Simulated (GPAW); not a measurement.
# Work function of tetragonal SnO monolayer at several levels, part 2 of 4

Aim: the work function of both faces of tetragonal SnO monolayer, and its spread over functionals and bases. Where a layer proves gapped, the work function hangs on where the smearing puts the Fermi level, and the band edges take its place.

GPAW 26.7.0; GPAW, PAW setups; layer in a repeated cell with vacuum, relaxation of atoms and in-plane cell (the session's first sound run).

So far, upper work function (eV): step 3 (the slab's potential) 4.33.

## 4. Self-consistent run: xc = "vdW-DF2"

Level of this step: GPAW, PAW setups; slab in vacuum (GPAW).

The same geometry under vdW-DF2, to see how far the functional moves the levels against the vacuum (the van der Waals functionals take revPBE setups).

run.py reads:

```python
import json
import numpy as np
from ase import Atoms
from gpaw import GPAW, PW

slab = Atoms(
    ['Sn', 'O', 'O', 'Sn'],
    positions=[
        [1.88622, -0.00000, 9.00000],
        [0.00000, 0.00000, 10.19631],
        [1.88622, 1.88622, 10.19631],
        [0.00000, 1.88622, 11.39260]],
    cell=[[3.77244, 0.0, 0.0], [0.0, 3.77244, 0.0], [0.0, 0.0, 20.3926]],
    pbc=[True, True, False])

slab.calc = GPAW(mode=PW(500), xc='vdW-DF2', kpts={'size': (7, 7, 1), 'gamma': True},
                 occupations={'name': 'fermi-dirac', 'width': 0.05}, nbands='200%',
                 convergence={'density': 1e-05}, maxiter=200,
                 poissonsolver={'dipolelayer': 'xy'},
                 symmetry={'tolerance': 1e-3}, txt='slab.txt')
result = {}
energy = slab.get_potential_energy()
fermi = slab.calc.get_fermi_level()
v = slab.calc.get_electrostatic_potential().mean((0, 1)) - fermi
n = slab.calc.get_pseudo_density().mean((0, 1))
L = slab.cell[2, 2]
z = np.arange(len(v)) * L / len(v)
low, high = slab.positions[:, 2].min(), slab.positions[:, 2].max()
below, above = np.interp([low - 6.8, high + 6.8], z, v)
slopes = [np.interp(x, z, np.gradient(v, z)) for x in (low - 6.8, high + 6.8)]
eps = np.array([[slab.calc.get_eigenvalues(k, s) for k in range(len(slab.calc.get_ibz_k_points()))]
                for s in range(slab.calc.get_number_of_spins())]) - fermi
top, bottom = eps[eps < 0].max(), eps[eps > 0].min()
dipole = slab.get_dipole_moment()[2]
print(f'energy {energy:.4f} eV, Fermi level {fermi:.4f} eV, dipole {dipole:.5f} e A')
print(f'potential 6.8 A off the faces, from the Fermi level: lower {below:.4f} eV, upper {above:.4f} eV')
print(f'slope of the potential there: lower {slopes[0]:.5f}, upper {slopes[1]:.5f} eV/A')
print(f'nearest levels on the mesh: {top:.4f} and {bottom:.4f} eV')
print('magnetic moment', round(slab.get_magnetic_moment(), 3))
result.update(energy=energy, fermi=fermi, dipole=dipole, below=below, above=above, slopes=slopes, edges=[top, bottom],
              z=z.tolist(), v=v.tolist(), n=n.tolist(), positions=slab.positions.tolist(),
              forces=slab.get_forces(apply_constraint=False).tolist(), moments=slab.get_magnetic_moments().tolist())
json.dump(result, open('result.json', 'w'))
```

Started as:

```bash
$ OMP_NUM_THREADS=1 OPENBLAS_NUM_THREADS=1 python run.py
```

What it wrote:

```text
energy -243.2886 eV, Fermi level -1.9203 eV, dipole 0.00014 e A
potential 6.8 A off the faces, from the Fermi level: lower 4.6733 eV, upper 4.6718 eV
slope of the potential there: lower -0.00069, upper 0.00069 eV/A
nearest levels on the mesh: -1.1968 and 1.8805 eV
magnetic moment 0.0
```

Elapsed: 65 s, on 1 thread of Arm Neoverse V1, shared host; peak memory 0.48 GiB.

This step gave:

* levels nearest the Fermi level on the mesh: -1.197, 1.881 eV from the Fermi level
* upper work function: 4.672 eV
* lower work function: 4.673 eV
* upper ionisation energy: 5.869 eV

The electrostatic potential energy of an electron (without an applied field's), less the Fermi level, planar mean by z:

```
z (Å)  electrostatic potential energy of an electron (without an applied field's), less the Fermi level, planar mean (eV)
  0.0                                                                                                                4.67
  0.5                                                                                                                4.67
  1.0                                                                                                                4.67
  1.5                                                                                                                4.67
  2.0                                                                                                                4.67
  2.5                                                                                                                4.67
  3.0                                                                                                                4.67
  3.5                                                                                                                4.67
  4.0                                                                                                                4.67
  4.5                                                                                                                4.67
  5.0                                                                                                                4.67
  5.5                                                                                                                4.66
  6.0                                                                                                                4.64
  6.5                                                                                                                4.57
  7.0                                                                                                                4.34
  7.5                                                                                                                3.59
  8.0                                                                                                                1.22
  8.5                                                                                                               -5.55
  9.0                                                                                                               -12.7
  9.5                                                                                                               -6.53
 10.0                                                                                                               -9.56
 10.5                                                                                                               -7.08
 11.0                                                                                                               -8.16
 11.5                                                                                                               -12.3
 12.0                                                                                                               -3.58
 12.5                                                                                                                1.97
 13.0                                                                                                                3.83
 13.5                                                                                                                4.41
 14.0                                                                                                                4.59
 14.5                                                                                                                4.65
 15.0                                                                                                                4.66
 15.5                                                                                                                4.67
 16.0                                                                                                                4.67
 16.5                                                                                                                4.67
 17.0                                                                                                                4.67
 17.5                                                                                                                4.67
 18.0                                                                                                                4.67
 18.5                                                                                                                4.67
 19.0                                                                                                                4.67
 19.5                                                                                                                4.67
 20.0                                                                                                                4.67
```

Table of pseudo valence density, planar mean by z:

z (Å), pseudo valence density, planar mean (e/Å³) and a bar:
```
     0.00       0.00 
     0.57       0.00 
     1.13       0.00 
     1.70       0.00 
     2.27       0.00 
     2.64       0.00 
     3.21       0.00 
     3.78       0.00 
     4.34       0.00 
     4.91       0.00 
     5.48       0.00 
     6.04       0.00 
     6.61       0.00 
     7.18       0.02 
     7.55       0.04 #
     8.12       0.13 ####
     8.69       0.61 ###################
     9.25       0.77 #########################
     9.82       0.70 ######################
    10.39       0.94 ##############################
    10.95       0.54 #################
    11.52       0.92 #############################
    12.08       0.20 ######
    12.65       0.06 ##
    13.03       0.02 #
    13.60       0.01 
    14.16       0.00 
    14.73       0.00 
    15.29       0.00 
    15.86       0.00 
    16.43       0.00 
    16.99       0.00 
    17.56       0.00 
    17.94       0.00 
    18.50       0.00 
    19.07       0.00 
    19.64       0.00 
    20.20       0.00
```

Force by atom:

```
atom  x (eV/Å)  y (eV/Å)  z (eV/Å)   size
 Sn1     0.000     0.000    -0.909  0.909
  O2     0.000     0.000     0.000  0.000
  O3     0.000     0.000     0.000  0.000
 Sn4     0.000     0.000     0.909  0.909
```

The highest filled level lies 1.20 eV under the Fermi level, so the ionisation energy from the upper face is 4.672 + 1.20 = 5.869 eV, against 5.502 eV in the base run.

## 5. Self-consistent run: xc = "RPBE"

The same geometry under RPBE, to see how far the functional moves the levels against the vacuum.

run.py, as its differences from that of step 4:

```diff
@@ -15,3 +15,3 @@
 
-slab.calc = GPAW(mode=PW(500), xc='vdW-DF2', kpts={'size': (7, 7, 1), 'gamma': True},
+slab.calc = GPAW(mode=PW(500), xc='RPBE', kpts={'size': (7, 7, 1), 'gamma': True},
                  occupations={'name': 'fermi-dirac', 'width': 0.05}, nbands='200%',
```

What it wrote:

```text
energy -21.2691 eV, Fermi level -1.5119 eV, dipole 0.00014 e A
potential 6.8 A off the faces, from the Fermi level: lower 4.2110 eV, upper 4.2095 eV
slope of the potential there: lower -0.00067, upper 0.00067 eV/A
nearest levels on the mesh: -1.2039 and 1.9539 eV
magnetic moment 0.0
```

Run time: 50 s. Hardware: 1 thread; peak memory 0.26 GiB.

This step gave:

```yaml
levels_nearest_the_fermi_level_on_the_mesh: -1.204, 1.954 eV from the Fermi level
upper_work_function: 4.210 eV
lower_work_function: 4.211 eV
upper_ionisation_energy: 5.413 eV
```

Electrostatic potential energy of an electron (without an applied field's), less the Fermi level, planar mean against z:

```
z (Å)  electrostatic potential energy of an electron (without an applied field's), less the Fermi level, planar mean (eV)
  0.0                                                                                                                4.21
  0.5                                                                                                                4.21
  1.0                                                                                                                4.21
  1.5                                                                                                                4.21
  2.0                                                                                                                4.21
  2.5                                                                                                                4.21
  3.0                                                                                                                4.21
  3.5                                                                                                                4.21
  4.0                                                                                                                4.21
  4.5                                                                                                                4.21
  5.0                                                                                                                4.21
  5.5                                                                                                                4.20
  6.0                                                                                                                4.19
  6.5                                                                                                                4.13
  7.0                                                                                                                3.93
  7.5                                                                                                                3.23
  8.0                                                                                                               0.924
  8.5                                                                                                               -5.82
  9.0                                                                                                               -13.0
  9.5                                                                                                               -6.77
 10.0                                                                                                               -9.91
 10.5                                                                                                               -7.40
 11.0                                                                                                               -8.40
 11.5                                                                                                               -12.5
 12.0                                                                                                               -3.85
 12.5                                                                                                                1.66
 13.0                                                                                                                3.46
 13.5                                                                                                                4.00
 14.0                                                                                                                4.15
 14.5                                                                                                                4.19
 15.0                                                                                                                4.20
 15.5                                                                                                                4.21
 16.0                                                                                                                4.21
 16.5                                                                                                                4.21
 17.0                                                                                                                4.21
 17.5                                                                                                                4.21
 18.0                                                                                                                4.21
 18.5                                                                                                                4.21
 19.0                                                                                                                4.21
 19.5                                                                                                                4.21
 20.0                                                                                                                4.21
```

The highest filled level lies 1.20 eV under the Fermi level, so the ionisation energy from the upper face is 4.210 + 1.20 = 5.413 eV, against 5.502 eV in the base run.

## 6. Self-consistent run: xc = "LDA"

The same geometry under LDA, to see how far the functional moves the levels against the vacuum.

run.py, as its differences from that of step 5:

```diff
@@ -15,3 +15,3 @@
 
-slab.calc = GPAW(mode=PW(500), xc='RPBE', kpts={'size': (7, 7, 1), 'gamma': True},
+slab.calc = GPAW(mode=PW(500), xc='LDA', kpts={'size': (7, 7, 1), 'gamma': True},
                  occupations={'name': 'fermi-dirac', 'width': 0.05}, nbands='200%',
```

What it wrote:

```text
energy -25.3633 eV, Fermi level -1.9171 eV, dipole 0.00014 e A
potential 6.8 A off the faces, from the Fermi level: lower 4.5644 eV, upper 4.5630 eV
slope of the potential there: lower -0.00067, upper 0.00067 eV/A
nearest levels on the mesh: -1.1644 and 1.8412 eV
magnetic moment 0.0
```

The job ended after 47 s (1 thread; peak memory 0.26 GiB).

Numbers from this step:

```yaml
dipole_along_the_normal: 1.42e-4 e·Å
levels_nearest_the_fermi_level_on_the_mesh: -1.164, 1.841 eV from the Fermi level
upper_work_function: 4.563 eV
lower_work_function: 4.564 eV
upper_ionisation_energy: 5.727 eV
```

Table of electrostatic potential energy of an electron (without an applied field's), less the Fermi level, planar mean by z:

z (Å), electrostatic potential energy of an electron (without an applied field's), less the Fermi level, planar mean (eV) and a bar from the least value:
```
        0        4.6 ##############################
        1        4.6 ##############################
        2        4.6 ##############################
        3        4.6 ##############################
        4        4.6 ##############################
        5        4.6 ##############################
        6        4.5 ##############################
        7        4.3 ##############################
        8        1.4 ########################
        9      -12.4 
       10       -9.4 #####
       11       -7.8 ########
       12       -3.3 ################
       13        3.9 #############################
       14        4.5 ##############################
       15        4.6 ##############################
       16        4.6 ##############################
       17        4.6 ##############################
       18        4.6 ##############################
       19        4.6 ##############################
       20        4.6 ##############################
```

The highest filled level lies 1.16 eV under the Fermi level, so the ionisation energy from the upper face is 4.563 + 1.16 = 5.727 eV, against 5.502 eV in the base run.

## 7. OptPBE vdW: xc = "optPBE-vdW"

The same geometry under optPBE-vdW, to see how far the functional moves the levels against the vacuum (the van der Waals functionals take revPBE setups).

run.py, as its differences from that of step 6:

```diff
@@ -15,3 +15,3 @@
 
-slab.calc = GPAW(mode=PW(500), xc='LDA', kpts={'size': (7, 7, 1), 'gamma': True},
+slab.calc = GPAW(mode=PW(500), xc='optPBE-vdW', kpts={'size': (7, 7, 1), 'gamma': True},
                  occupations={'name': 'fermi-dirac', 'width': 0.05}, nbands='200%',
```

What it wrote:

```text
energy -57.8107 eV, Fermi level -1.7171 eV, dipole 0.00014 e A
potential 6.8 A off the faces, from the Fermi level: lower 4.4384 eV, upper 4.4370 eV
slope of the potential there: lower -0.00069, upper 0.00069 eV/A
nearest levels on the mesh: -1.2629 and 1.8858 eV
magnetic moment 0.0
```

Run time: 60 s. Hardware: 1 thread; peak memory 0.48 GiB.

Numbers from this step:

| Quantity | Value |
| --- | --- |
| dipole along the normal | 1.41e-4 e·Å |
| levels nearest the Fermi level on the mesh | -1.263, 1.886 eV from the Fermi level |
| upper work function | 4.437 eV |
| lower work function | 4.438 eV |
| upper ionisation energy | 5.700 eV |

The highest filled level lies 1.26 eV under the Fermi level, so the ionisation energy from the upper face is 4.437 + 1.26 = 5.700 eV, against 5.502 eV in the base run.

(Continued in part 3 of 4.)

[Logs are printed without paths, hosts, clocks, repeated set-up lines and the standing remarks that a program may print on its own settings, such as how far it seeks lower states.]

[Hosts, paths, dates, database ids (printed as entryN), source tags and the programs' standing remarks are cut or masked in the printed files.]
